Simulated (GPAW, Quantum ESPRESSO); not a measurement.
# Core-hole calculation of the O K edge in CdH2O2 (P-3m1), part 2 of 6

Do two independent programs agree on the O K edge of CdH2O2 (P-3m1)? The same cell and functional are run with XSpectra and with GPAW.

Quantum ESPRESSO 7.5 and GPAW 26.7.0; core-hole supercells, plane-wave PAW LDA.

So far. Step 2 (Ground state of the crystal (Quantum ESPRESSO)): The mesh shows a gap of 1.54 eV, so the hole is first treated in a charged cell, without the excited electron. Step 3 (Spectrum without a core hole, O atom 2 (Quantum …): Main maxima below 24 eV (height): 4.8 eV (1.68), 7.1 eV (2.50), 10.3 eV (1.80), 13.4 eV (0.91), 17.7 eV (0.69) and 22.1 eV (1.39). A K edge sees empty p states on the absorber.

### 6. The atom with a core hole (Quantum ESPRESSO)

Level of this step: all-electron atom with a core hole and its PAW potential, LDA, scalar-relativistic (Quantum ESPRESSO).

The frozen core must hold the hole, so the absorber gets a data set of its own.

Contents of O.lda-n-kjpaw-1sch.ld1.in:

```
&input
   title='O', zed=8., rel=1, iswitch=3, dft='PZ',
   config='1s1 2s2 2p5'
/
&inputp
   file_pseudopw='O.lda-n-kjpaw-1sch.UPF', author='',
   lpaw=.true.,
   pseudotype=3,
   lloc=-1,
   rcloc=1.1,
   which_augfun='PSQ',
   rmatch_augfun_nc=.true.,
   nlcc=.true.,
   new_core_ps=.true.,
   rcore=0.7,
   tm=.true.,
   zval=7,
   lgipaw_reconstruction=.true., use_paw_as_gipaw=.true.
/
4
2S  1  0  2.00  0.00  1.00  1.30  0.0
2S  1  0  0.00  1.00  1.00  1.30  0.0
2P  2  1  5.00  0.00  0.90  1.35  0.0
2P  2  1  0.00  0.05  0.90  1.35  0.0
```

Command:

```bash
$ ld1.x < O.lda-n-kjpaw-1sch.ld1.in > O.lda-n-kjpaw-1sch.ld1.out
```

What it wrote:

```text
     [... banner and references ...]
PAW data will be used for GIPAW calculation
     --------------------------- All-electron run ----------------------------

     O
     scalar relativistic calculation

     atomic number is  8.00
     dft =PZ   lsd =0 sic =0 latt =0  beta=0.20 tr2=1.0E-14
     Exchange-correlation= PZ
                           (   1   1   0   0   0   0   0)
     mesh =1095 r(mesh) =  99.04343 a.u. xmin = -7.00 dx = 0.01250
     1 Ry =  13.60569312 eV, c = 137.03599908

     n l     nl                  e(Ry)          e(Ha)          e(eV)
     1 0     1S 1( 1.00)       -41.9355       -20.9678      -570.5619
     2 0     2S 1( 2.00)        -1.9275        -0.9637       -26.2246
     2 1     2P 1( 5.00)        -0.8665        -0.4332       -11.7888

     final scf error:  4.0E-15 reached in  24 iterations

     Etot =    -110.050736 Ry,     -55.025368 Ha,   -1497.316544 eV

     Ekin =     109.503055 Ry,      54.751527 Ha,    1489.864957 eV
     Encl =    -270.735536 Ry,    -135.367768 Ha,   -3683.544616 eV
     Eh   =      63.959833 Ry,      31.979916 Ha,     870.217855 eV
     Exc  =     -12.778088 Ry,      -6.389044 Ha,    -173.854739 eV

     normalization and overlap integrals

     s(1S/1S) =  1.000000  <r> =   0.1934  <r2> =    0.0503  r(max) =   0.1266
     s(1S/2S) = -0.000240
     s(2S/2S) =  1.000000  <r> =   1.0741  <r2> =    1.4086  r(max) =   0.8151
     s(2P/2P) =  1.000000  <r> =   1.0981  <r2> =    1.6070  r(max) =   0.7104

     ------------------------ End of All-electron run ------------------------

     --------------------- Generating PAW atomic setup --------------------

      Generating local potential from pseudized AE potential:
      Matching radius rcloc =   1.1000

[...]
(   1   1   0   0   0   0   0)
     mesh =1095 r(mesh) =  99.04343 a.u. xmin = -7.00 dx = 0.01250
     1 Ry =  13.60569312 eV, c = 137.03599908

     n l     nl                  e(Ry)          e(Ha)          e(eV)
[...]
final scf error:  4.0E-15 reached in  24 iterations

     Etot =    -110.050736 Ry,     -55.025368 Ha,   -1497.316544 eV

     Ekin =     109.503055 Ry,      54.751527 Ha,    1489.864957 eV
     Encl =    -270.735536 Ry,    -135.367768 Ha,   -3683.544616 eV
     Eh   =      63.959833 Ry,      31.979916 Ha,     870.217855 eV
     Exc  =     -12.778088 Ry,      -6.389044 Ha,    -173.854739 eV

     normalization and overlap integrals

     s(1S/1S) =  1.000000  <r> =   0.1934  <r2> =    0.0503  r(max) =   0.1266
     s(1S/2S) = -0.000240
     s(2S/2S) =  1.000000  <r> =   1.0741  <r2> =    1.4086  r(max) =   0.8151
     s(2P/2P) =  1.000000  <r> =   1.0981  <r2> =    1.6070  r(max) =   0.7104

     ------------------------ End of All-electron run ------------------------

     ---------------------- Testing the pseudopotential ----------------------

     O
     scalar relativistic calculation

     atomic number is  8.00   valence charge is  7.00
     dft = SLA  PZ   NOGX NOGC   lsd =0 sic =0 latt =0  beta=0.20 tr2=1.0E-14
     mesh =1095 r(mesh) =  99.04343 xmin = -7.00 dx = 0.01250

     n l     nl             e AE (Ry)        e PS (Ry)    De AE-PS (Ry)
     1 0     2S   1( 2.00)       -1.92747       -1.92748        0.00000
     2 1     2P   1( 5.00)       -0.86646       -0.86647        0.00001

     eps = 5.7E-18  iter =  4

     Etot =    -110.050736 Ry,     -55.025368 Ha,   -1497.316544 eV
     Etotps =   -50.907907 Ry,     -25.453954 Ha,    -692.637362 eV

     Ekin =      48.297585 Ry,      24.148792 Ha,     657.122117 eV
     Encl =    -128.150435 Ry,     -64.075217 Ha,   -1743.575486 eV
     Ehrt =      41.723026 Ry,      20.861513 Ha,     567.670689 eV
     Ecxc =     -12.778083 Ry,      -6.389042 Ha,    -173.854681 eV
     (Ecc =      -0.066544 Ry,      -0.033272 Ha,      -0.905381 eV)

     ---------------------- End of pseudopotential test ----------------------
```

It took 0.62 s on 1 MPI rank of Arm Neoverse V2, shared host; peak memory 0.12 GiB.

Removing the core electron and adding it to the valence shell costs the free atom 530.6 eV.

### 7. Supercell with FCH, O atom 2 (Quantum ESPRESSO)

The holes are 5.8 Å apart. The excited electron is left out and a uniform background balances the charge.

Contents of scf.in:

```
&control
   calculation='scf', prefix='x', pseudo_dir='../pp', outdir='tmp', tprnfor=.true.
/
&system
   ibrav=0, nat=15, ntyp=4, nbnd=43
   ecutwfc=50, ecutrho=560
   occupations='fixed'
   tot_charge=1
/
&electrons
   conv_thr=1.5e-07, electron_maxstep=120
   mixing_beta=0.5
/
ATOMIC_SPECIES
Cd 1.0 Cd.lda-n-kjpaw.UPF
O0 1.0 O.lda-n-kjpaw-1sch.UPF
O 1.0 O.lda-n-kjpaw.UPF
H 1.0 H.lda-n-kjpaw.UPF
CELL_PARAMETERS angstrom
  -3.51552596 0.00000000 4.64297929
  1.75776298 3.04453479 4.64297929
  -1.75776298 3.04453479 -4.64297929
ATOMIC_POSITIONS crystal
Cd   0.00000000 0.00000000 0.00000000
Cd   0.33333333 0.33333333 0.66666667
Cd   0.66666667 0.66666667 0.33333333
O0   0.08020933 0.41354267 0.25312400
O    0.41354267 0.74687600 0.91979067
O    0.74687600 0.08020933 0.58645733
O    0.91979067 0.58645733 0.74687600
O    0.25312400 0.91979067 0.41354267
O    0.58645733 0.25312400 0.08020933
H    0.14967976 0.48301309 0.18365357
H    0.48301309 0.81634643 0.85032024
H    0.81634643 0.14967976 0.51698691
H    0.85032024 0.51698691 0.81634643
H    0.18365357 0.85032024 0.48301309
H    0.51698691 0.18365357 0.14967976
K_POINTS automatic
4 4 4 0 0 0
```

Command:

```bash
$ OMP_NUM_THREADS=1 mpirun --oversubscribe --bind-to none -np 4 pw.x -nk 4 -in scf.in > scf.out
```

What it wrote:

```text
     [... banner and references ...]
[banner, memory and clock lines left out]
using ibrav=0 with symmetry is DISCOURAGED, use correct ibrav instead

     G-vector sticks info

     bravais-lattice index     =            0
     lattice parameter (alat)  =      11.0053  a.u.
     unit-cell volume          =    1006.0646 (a.u.)^3
     number of atoms/cell      =           15
     number of atomic types    =            4
     number of electrons       =        78.00
     number of Kohn-Sham states=           43
     kinetic-energy cutoff     =      50.0000  Ry
     charge density cutoff     =     560.0000  Ry
     scf convergence threshold =      1.5E-07
     mixing beta               =       0.5000
     number of iterations used =            8  plain     mixing
     Exchange-correlation= SLA  PZ   NOGX NOGC
                           (   1   1   0   0   0   0   0)

     celldm(1)=  11.005311  celldm(2)=   0.000000  celldm(3)=   0.000000
     celldm(4)=   0.000000  celldm(5)=   0.000000  celldm(6)=   0.000000

     crystal axes: (cart. coord. in units of alat)
               a(1) = (  -0.603652   0.000000   0.797248 )
               a(2) = (   0.301826   0.522778   0.797248 )
               a(3) = (  -0.301826   0.522778  -0.797248 )

     reciprocal axes: (cart. coord. in units 2 pi/alat)
               b(1) = ( -1.104389 -0.000000  0.418105 )
               b(2) = (  0.552194  0.956429  0.418105 )
               b(3) = ( -0.552194  0.956429 -0.418105 )

     PseudoPot. #1 for Cd:     Pseudo is Projector augmented-wave + core cor, Zval = 12.0

     ../pp/O.lda-n-kjpaw-1sch.UPF
     Pseudo is Projector augmented-wave + core cor, Zval =  7.0
     Shape of augmentation charge: PSQ
[...]
ethr =  7.22E-10,  avg # of iterations =  1.0

     total energy              =   -1377.51598021 Ry
     estimated scf accuracy    <       0.00000042 Ry

     iteration # 15     ecut=    50.00 Ry     beta= 0.50
     Davidson diagonalization with overlap
     ethr =  5.36E-10,  avg # of iterations =  4.0

     End of self-consistent calculation

          k = 0.0000 0.0000 0.0000 (  5995 PWs)   bands (ev):

   -18.7028 -13.4622 -12.9357 -12.9357 -12.8686 -12.6048  -5.9992  -3.3165
    -3.3165  -2.6846  -1.9730  -1.9730  -1.8976  -1.5851  -1.5851  -1.4154
    -1.3733  -1.0736  -1.0736  -1.0007  -1.0007  -0.8958  -0.8958  -0.8928
    -0.1879   0.2566   0.3856   0.3856   0.4401   1.6412   1.6412   2.8628
     2.8628   3.2719   3.5846   3.6243   3.6243   4.1718   4.1718   5.8292
    10.4568  10.8711  10.8712

     [... bands of 13 further k-points ...]

     highest occupied, lowest unoccupied level (ev):     4.4483    5.8292

!    total energy              =   -1377.51598034 Ry
     total all-electron energy =    -34404.017839 Ry
     estimated scf accuracy    <       0.00000004 Ry

     The total energy is the sum of the following terms:
     one-electron contribution =    -175.44066822 Ry
     hartree contribution      =     149.43001414 Ry
     xc contribution           =    -117.13060273 Ry
     ewald contribution        =    -359.27858024 Ry
     one-center paw contrib.   =    -875.09614329 Ry

     convergence has been achieved in  15 iterations

     Forces acting on atoms (cartesian axes, Ry/au):

     atom    1 type  1   force =     0.00105795   -0.05134493   -0.03283699
     atom    2 type  1   force =    -0.04499499    0.02475625   -0.03283699
     atom    3 type  1   force =     0.04393704    0.02658868   -0.03283699
[...]
atom   14 type  4   force =     0.00330540    0.01642464   -0.02740393
     atom   15 type  4   force =    -0.01587686   -0.00534976   -0.02740393

     Total force =     0.176750     Total SCF correction =     0.000520

     XML data file, charge density, pseudopotentials, collected wavefunctions
```

Elapsed: 52 s, on 4 MPI ranks; peak memory 0.38 GiB; 3.4 min of CPU time.

Energy with the hole: -468090.509 eV, cores included.

(Part 2 of 6 ends here.)

[Banner, clock and machine lines of the logs are left out without a mark of their own.]

[Logs are printed without paths, hosts, clocks, repeated set-up lines and the standing remarks that a program may print on its own settings, such as how far it seeks lower states.]

[Hosts, paths, dates, database ids (printed as entryN), source tags and the programs' standing remarks are cut or masked in the printed files.]

[Lists of maxima count a maximum above −3 eV only where it reaches 4 % of the highest in the window and stands out from its surroundings by 2 % of it (1.5 % where it reaches 55 %); shoulders and weaker maxima are passed over, and of the rest the first, up to two pre-edge ones and the few strongest are named.]
